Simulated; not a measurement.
Computed results, one entry a study.

```
Convergence of a linear-scaling basis for cubic perovskite-type CsPbBr3, size se
1.0
    11.74000    0.00000    0.00000
     0.00000   11.74000    0.00000
     0.00000    0.00000   11.74000
Cs Pb Br
8 8 24
Direct
  0.00065 0.00087 0.99234
  0.00231 0.99337 0.49050
  0.01140 0.50016 0.98879
  0.99427 0.48860 0.49100
  0.49450 0.99163 0.99722
  0.50671 0.00620 0.49339
  0.49778 0.49912 0.99351
  0.49421 0.49537 0.50892
  0.25550 0.25102 0.24468
  0.23226 0.25494 0.75593
  0.25274 0.75557 0.24232
  0.25224 0.76107 0.74094
  0.77442 0.25648 0.26328
  0.76104 0.25983 0.75896
  0.74701 0.75066 0.24729
  0.75273 0.75725 0.75002
  0.24558 0.25758 0.99825
  0.98766 0.24812 0.24485
  0.25292 0.98938 0.24980
  0.26020 0.25065 0.51146
  0.00119 0.26449 0.75044
  0.23917 0.00633 0.75493
  0.24163 0.74930 0.00819
  0.00537 0.75540 0.25712
  0.23294 0.50485 0.25167
  0.25964 0.75884 0.49648
  0.00219 0.74721 0.76225
  0.24795 0.50245 0.73952
  0.74742 0.24117 0.00159
  0.49767 0.25286 0.24672
  0.74932 0.00065 0.25991
  0.75060 0.23758 0.50302
  0.49459 0.25770 0.75608
  0.74466 0.00618 0.74647
  0.76005 0.74735 0.99647
  0.50827 0.75879 0.25895
  0.73418 0.50345 0.24538
  0.75274 0.75572 0.49694
  0.50168 0.75946 0.74321
  0.75682 0.49477 0.74803
# method: Kohn-Sham DFT, PBE, PAW (set soft_2), plane waves (and 3 further levels or steps)
# program: unnamed code
# settings of one run: cutoff 420 eV, 1×1×1 k-mesh, Fermi-Dirac occupations, smearing width 0.05 eV
# cost: 7 runs, 11 min in all on 4 threads of Arm Neoverse V2, shared host (the runs of this entry)
# notes: One k-point samples the zone, so gaps and level spacings can miss the band edges. The geometry was built by rule, was displaced at random and isn’t relaxed at this level: its force components are 0.41 eV/Å r.m.s. Spin–orbit coupling is left out, which matters for the levels of the heavy elements.
# free energy per atom: -5186.4883 eV/atom
# density: 4.76 g/cm³
# pressure: 3.102 GPa
# r.m.s. force component: 0.4106 eV/Å
# spacing of highest filled and lowest empty level: 1.478 eV
# wall time of the 6 DFT runs: 11 min
```

[Logs are printed without paths, hosts, clocks, repeated set-up lines and the standing remarks that a program may print on its own settings, such as how far it seeks lower states.]

[Hosts, paths, dates, database ids (printed as entryN), source tags and the programs' standing remarks are cut or masked in the printed files.]
